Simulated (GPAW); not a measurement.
An input for GPAW 26.7.0 (AlGaN2 (ordered alloy, eight atoms, zincblende) (P-4m2)):

```python
import json
import numpy as np
from gpaw.mpi import world
from gpaw.response.g0w0 import G0W0

gw = G0W0('full.gpw',
    filename='gw',
    kpts=[0],
    bands=(14, 18),
    ecut=110.0,
    integrate_gamma='WS',
    ppa=True,
    ecut_extrapolation=True)
gw.calculate()
res = {mode: {k: v for k, v in r.items() if k != 'sigma_eskwn'}
       for mode, r in gw.all_results.items()}

if world.rank == 0:
    with open('result.json', 'w') as f:
        json.dump(res, f, default=lambda x: x.tolist())
```

```sh
mpirun -n 8 gpaw python run.py
```

The stored states that it reads are on a 4×4×4 mesh. It takes space group P-4m2 (No. 115, tetragonal). The conventional cell has a = 3.125 Å, b = 3.125 Å, c = 4.416 Å, α = 90.00°, β = 90.00°, γ = 90.00°. Al has 4 N at 1.88 Å nearest. Ga has 4 N at 1.95 Å nearest. N has 2 Al at 1.88 Å and 2 Ga at 1.95 Å nearest. Farther neighbours and most contacts between anions are not listed.

Question: How long will it take on 8 MPI ranks of Arm Neoverse V2, shared host, and how much memory?

It took 2.8 min; on shared hardware allow 84 s to 5.6 min. Peak host memory was 2.8 GiB.

The screening grows as filled bands × empty bands × pairs of k points, times the square of the screening basis for the matrix.

[Paths, hosts, dates, memory and timing lines, banners, echoed tables and standing remarks are left out of the program output.]

[Logs are printed without paths, hosts, clocks, repeated set-up lines and the standing remarks that a program may print on its own settings, such as how far it seeks lower states.]

[Runs of the session that timed out or met a known fault of the program may be left out.]

[Hosts, paths, dates, database ids (printed as entryN), source tags and the programs' standing remarks are cut or masked in the printed files.]
